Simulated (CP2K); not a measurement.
## Near-edge X-ray absorption of 3-chloropyridine by TDDFT

Wanted: line positions and strengths at the Cl L₂,₃ edge of 3-chloropyridine.

Main program and level: CP2K 2026.2; linear-response TDDFT with core-valence separation, all-electron GAPW.

This is a report of a sequence of runs, with most program output left out.

**1. The starting structure**

Bond lengths: Cl1–C2 1.716 Å, C2–C3 1.391 Å, C3–C4 1.394 Å, C4–C5 1.387 Å, C5–N6 1.352 Å, C2–C7 1.387 Å, N6–C7 1.356 Å, C3–H8 1.086 Å, C4–H9 1.085 Å, C5–H10 1.087 Å, C7–H11 1.086 Å. Angles: Cl1–C2–C3 120.6°, Cl1–C2–C7 121.0°, C3–C2–C7 118.4°, C2–C3–C4 119.2°, C2–C3–H8 120.7°, C4–C3–H8 120.1°, C3–C4–C5 118.4°, C3–C4–H9 121.0°, C5–C4–H9 120.6°, C4–C5–N6 123.7°, C4–C5–H10 121.0°, N6–C5–H10 115.2°, C5–N6–C7 116.5°, C2–C7–N6 123.8°.

**2. Relaxing the start structure**

The start structure is a rough guess, built from the bonding pattern.

Contents of run.inp:

```
&GLOBAL
  PROJECT mol
  RUN_TYPE GEO_OPT
  PRINT_LEVEL LOW
  PREFERRED_DIAG_LIBRARY SCALAPACK
&END GLOBAL
&MOTION
  &GEO_OPT
    OPTIMIZER BFGS
    MAX_ITER 60
    MAX_FORCE 6.0E-4
    MAX_DR 6.0E-3
    RMS_DR 3.0E-3
  &END GEO_OPT
&END MOTION
&FORCE_EVAL
  &DFT
    BASIS_SET_FILE_NAME BASIS_MOLOPT_UZH
    POTENTIAL_FILE_NAME POTENTIAL_UZH
    CHARGE 0
    &MGRID
      CUTOFF 320
      REL_CUTOFF 40
    &END MGRID
    &SCF
      EPS_SCF 1.0E-6
      MAX_SCF 60
    &END SCF
    &XC
      &XC_FUNCTIONAL PBE
      &END XC_FUNCTIONAL
    &END XC
  &END DFT
  &SUBSYS
    &CELL
      ABC 13 13 13
      PERIODIC XYZ
    &END CELL
    &TOPOLOGY
      &CENTER_COORDINATES
      &END CENTER_COORDINATES
    &END TOPOLOGY
    &COORD
      Cl    2.926900    0.279300    0.210500
      C     1.234500    0.024200    0.087200
      C     0.356900    1.101900    0.043800
      C    -1.011700    0.859600   -0.056600
      C    -1.446800   -0.456600   -0.109500
      N    -0.618100   -1.523500   -0.069200
      C     0.707800   -1.257200    0.028500
      H     0.728000    2.121600    0.087100
      H    -1.722700    1.677800   -0.092700
      H    -2.504400   -0.694300   -0.187900
      H     1.349600   -2.132700    0.058800
    &END COORD
    &KIND Cl
      BASIS_SET TZV2P-MOLOPT-PBE-GTH-q7
      POTENTIAL GTH-PBE-q7
    &END KIND
    &KIND C
      BASIS_SET TZV2P-MOLOPT-PBE-GTH-q4
      POTENTIAL GTH-PBE-q4
    &END KIND
    &KIND N
      BASIS_SET TZV2P-MOLOPT-PBE-GTH-q5
      POTENTIAL GTH-PBE-q5
    &END KIND
    &KIND H
      BASIS_SET TZV2P-MOLOPT-PBE-GTH-q1
      POTENTIAL GTH-PBE-q1
    &END KIND
  &END SUBSYS
&END FORCE_EVAL
```

Run with:

```
$ OMP_NUM_THREADS=2 cp2k.psmp -i run.inp -o run.out
```

The job ended after 4.1 min (2 threads of Arm Neoverse V1, shared host; peak memory 1.2 GiB; 6.9 min of CPU time).

The optimisation converged. Bond lengths (Å): Cl1–C2 1.742, C2–C3 1.395, C2–C7 1.400, C3–C4 1.395, C4–C5 1.397, C5–N6 1.345, N6–C7 1.342, C–H 1.089 to 1.092.

**3. Cl L₂,₃ edge, PBEh(45%), aug-pc-1**

One atom of each bonding pattern is excited: Cl1 (bonded to C).

Contents of run.inp:

```
&GLOBAL
  PROJECT mol
  RUN_TYPE ENERGY
  PRINT_LEVEL LOW
  PREFERRED_DIAG_LIBRARY SCALAPACK
&END GLOBAL
&FORCE_EVAL
  &DFT
    BASIS_SET_FILE_NAME EMSL_BASIS_SETS
    POTENTIAL_FILE_NAME POTENTIAL
    AUTO_BASIS RI_XAS MEDIUM
    CHARGE 0
    &MGRID
      CUTOFF 300
      REL_CUTOFF 50
      NGRIDS 5
    &END MGRID
    &QS
      METHOD GAPW
    &END QS
    &POISSON
      PERIODIC NONE
      PSOLVER WAVELET
    &END POISSON
    &SCF
      SCF_GUESS ATOMIC
      EPS_SCF 1.0E-07
      MAX_SCF 60
    &END SCF
    &RELATIVISTIC
      METHOD ZORA
      ZORA_TYPE MP
      TRANSFORMATION ATOM
    &END RELATIVISTIC
    &XC
      &XC_FUNCTIONAL
        &HYB_GGA_XC_PBEH
          _BETA 0.45
        &END HYB_GGA_XC_PBEH
      &END XC_FUNCTIONAL
      &HF
        FRACTION 0.45
        &MEMORY
          MAX_MEMORY 4800
        &END MEMORY
      &END HF
    &END XC
    &XAS_TDP
      &DONOR_STATES
        DEFINE_EXCITED BY_INDEX
        ATOM_LIST 1
        STATE_TYPES 2p
        N_SEARCH 11
        LOCALIZE
      &END DONOR_STATES
      TAMM_DANCOFF T
      N_EXCITED 16
      EXCITATIONS RCS_SINGLET
      EXCITATIONS RCS_TRIPLET
      SOC
      GRID Cl 150 200
      &KERNEL
        RI_REGION 3
        &XC_FUNCTIONAL
          &HYB_GGA_XC_PBEH
            _BETA 0.45
          &END HYB_GGA_XC_PBEH
        &END XC_FUNCTIONAL
        &EXACT_EXCHANGE
          FRACTION 0.45
        &END EXACT_EXCHANGE
      &END KERNEL
    &END XAS_TDP
    &LOCALIZE
    &END LOCALIZE
  &END DFT
  &SUBSYS
    &CELL
      ABC 14 14 14
      PERIODIC NONE
    &END CELL
    &TOPOLOGY
      &CENTER_COORDINATES
      &END CENTER_COORDINATES
    &END TOPOLOGY
    &COORD
      Cl    2.938295    0.276050    0.221040
      C     1.218707    0.030599    0.089341
      C     0.349711    1.120834    0.047179
      C    -1.016717    0.857742   -0.056650
      C    -1.446801   -0.470061   -0.113854
      N    -0.610019   -1.521755   -0.075136
      C     0.703916   -1.269554    0.024637
      H     0.733256    2.138634    0.094979
      H    -1.737663    1.674159   -0.091930
      H    -2.509757   -0.707753   -0.194212
      H     1.377072   -2.128893    0.054605
    &END COORD
    &KIND Cl
      BASIS_SET aug-pc-1
      POTENTIAL ALL
    &END KIND
    &KIND C
      BASIS_SET aug-pc-1
      POTENTIAL ALL
    &END KIND
    &KIND N
      BASIS_SET aug-pc-1
      POTENTIAL ALL
    &END KIND
    &KIND H
      BASIS_SET aug-pc-1
      POTENTIAL ALL
    &END KIND
  &END SUBSYS
&END FORCE_EVAL
```

Elapsed: 1.7 min, on 2 threads; peak memory 2.3 GiB; 3 min of CPU time.

201 basis functions. The leading line of an atom is its first one with 35 % of the strongest within 2.5 eV of its lowest line over the strength cut. The first lines with a strength over 0.0003, states within 0.01 eV together:

```
             atom  energy (eV)  states  strength, one atom
Cl1 (bonded to C)       199.40       2              0.0073
                        200.79       2              0.0003
                        200.91       2              0.0049
                        201.80       2              0.0010
                        201.93       2              0.0006
                        201.96       1              0.0015
                        203.45       2              0.0007
```

Broadened with Gaussians of full width 0.5 eV, alike atoms added (oscillator strength per eV; rows of zeros left out):

```
E (eV)    sum
199.00  0.002
199.25  0.011
199.50  0.012
199.75  0.004
200.50  0.002
200.75  0.008
201.00  0.010
201.25  0.003
201.50  0.001
201.75  0.004
202.00  0.005
202.25  0.002
202.50  0.001
202.75  0.001
203.00  0.001
203.25  0.003
203.50  0.005
203.75  0.003
204.00  0.002
204.25  0.004
204.50  0.004
204.75  0.003
205.00  0.001
205.25  0.001
205.50  0.001
205.75  0.002
206.00  0.002
206.25  0.001
```

**4. GW2X correction, Cl L₂,₃ edge**

Changed: GW2X switched on. The orbitals of the earlier run with this functional and basis are copied in, so most of the SCF is skipped.

Changes to run.inp since step 3:

```diff
@@ -25,3 +25,3 @@
     &SCF
-      SCF_GUESS ATOMIC
+      SCF_GUESS RESTART
       EPS_SCF 1.0E-07
@@ -72,2 +72,4 @@
       &END KERNEL
+      &GW2X
+      &END GW2X
     &END XAS_TDP
```

Wall time 34 s (2 threads); peak memory 2.5 GiB.

The closing ENERGY line (-707.699 Ha) differs from the SCF total energy (-709.616 Ha); it is printed after the GW2X step and isn't used here.

The lowest line over the strength cut lies at 203.00 eV, against 199.40 eV (PBEh(45%), aug-pc-1).

Core ionisation energies at this level: Cl1 207.18/207.33/208.76 eV; the 2p½ level lies 1.50 eV above the 2p3/2 pair.

**5. Another functional, Cl L₂,₃ edge**

Changed: functional from PBEh(45%) to PBE.

Changes to run.inp since step 3:

```diff
@@ -36,12 +36,5 @@
       &XC_FUNCTIONAL
-        &HYB_GGA_XC_PBEH
-          _BETA 0.45
-        &END HYB_GGA_XC_PBEH
+        &PBE
+        &END PBE
       &END XC_FUNCTIONAL
-      &HF
-        FRACTION 0.45
-        &MEMORY
-          MAX_MEMORY 4800
-        &END MEMORY
-      &END HF
     &END XC
@@ -64,9 +57,5 @@
         &XC_FUNCTIONAL
-          &HYB_GGA_XC_PBEH
-            _BETA 0.45
-          &END HYB_GGA_XC_PBEH
+          &PBE
+          &END PBE
         &END XC_FUNCTIONAL
-        &EXACT_EXCHANGE
-          FRACTION 0.45
-        &END EXACT_EXCHANGE
       &END KERNEL
```

Run time: 66 s. Hardware: 2 threads; peak memory 1.5 GiB.

The lowest line over the strength cut lies at 189.67 eV, against 199.40 eV (PBEh(45%), aug-pc-1).

**6. Another basis, Cl L₂,₃ edge**

Changed: basis from aug-pc-1 to pc-1.

Changes to run.inp since step 3:

```diff
@@ -99,3 +99,3 @@
     &KIND Cl
-      BASIS_SET aug-pc-1
+      BASIS_SET pc-1
       POTENTIAL ALL
@@ -103,3 +103,3 @@
     &KIND C
-      BASIS_SET aug-pc-1
+      BASIS_SET pc-1
       POTENTIAL ALL
@@ -107,3 +107,3 @@
     &KIND N
-      BASIS_SET aug-pc-1
+      BASIS_SET pc-1
       POTENTIAL ALL
@@ -111,3 +111,3 @@
     &KIND H
-      BASIS_SET aug-pc-1
+      BASIS_SET pc-1
       POTENTIAL ALL
```

It took 60 s on 2 threads; peak memory 1.6 GiB.

The lowest line over the strength cut lies at 199.44 eV, against 199.40 eV (PBEh(45%), aug-pc-1).

```
             atom  energy (eV)  states  strength, one atom
Cl1 (bonded to C)       199.44       2              0.0078
                        200.75       2              0.0003
                        200.96       2              0.0054
                        203.99       2              0.0010
```

**7. The Cl L₂,₃ edge level by level**

```
           level  exact exchange (%)  Cl1 (eV)
             PBE                   0     190.1
       PBEh(45%)                  45     199.4
PBEh(45%) + GW2X                  45     203.0
```

First maxima of the broadened partial spectra.

**8. Summary of results**

| Property | Result |
| --- | --- |
| Cl L₂,₃ edge, leading lines, PBEh(45%) + GW2X | Cl1 203.00 eV |

Lines are vertical, at one geometry, with no vibrational structure. GW2X ionisation energies and lines can be off by 1 to 2 eV either way, and a good line position may hide errors that cancel. Rydberg lines, and the discretised continuum above threshold, depend on the basis and the box.

[Logs are printed without paths, hosts, clocks, repeated set-up lines and the standing remarks that a program may print on its own settings, such as how far it seeks lower states.]

[Hosts, paths, dates, database ids (printed as entryN), source tags and the programs' standing remarks are cut or masked in the printed files.]
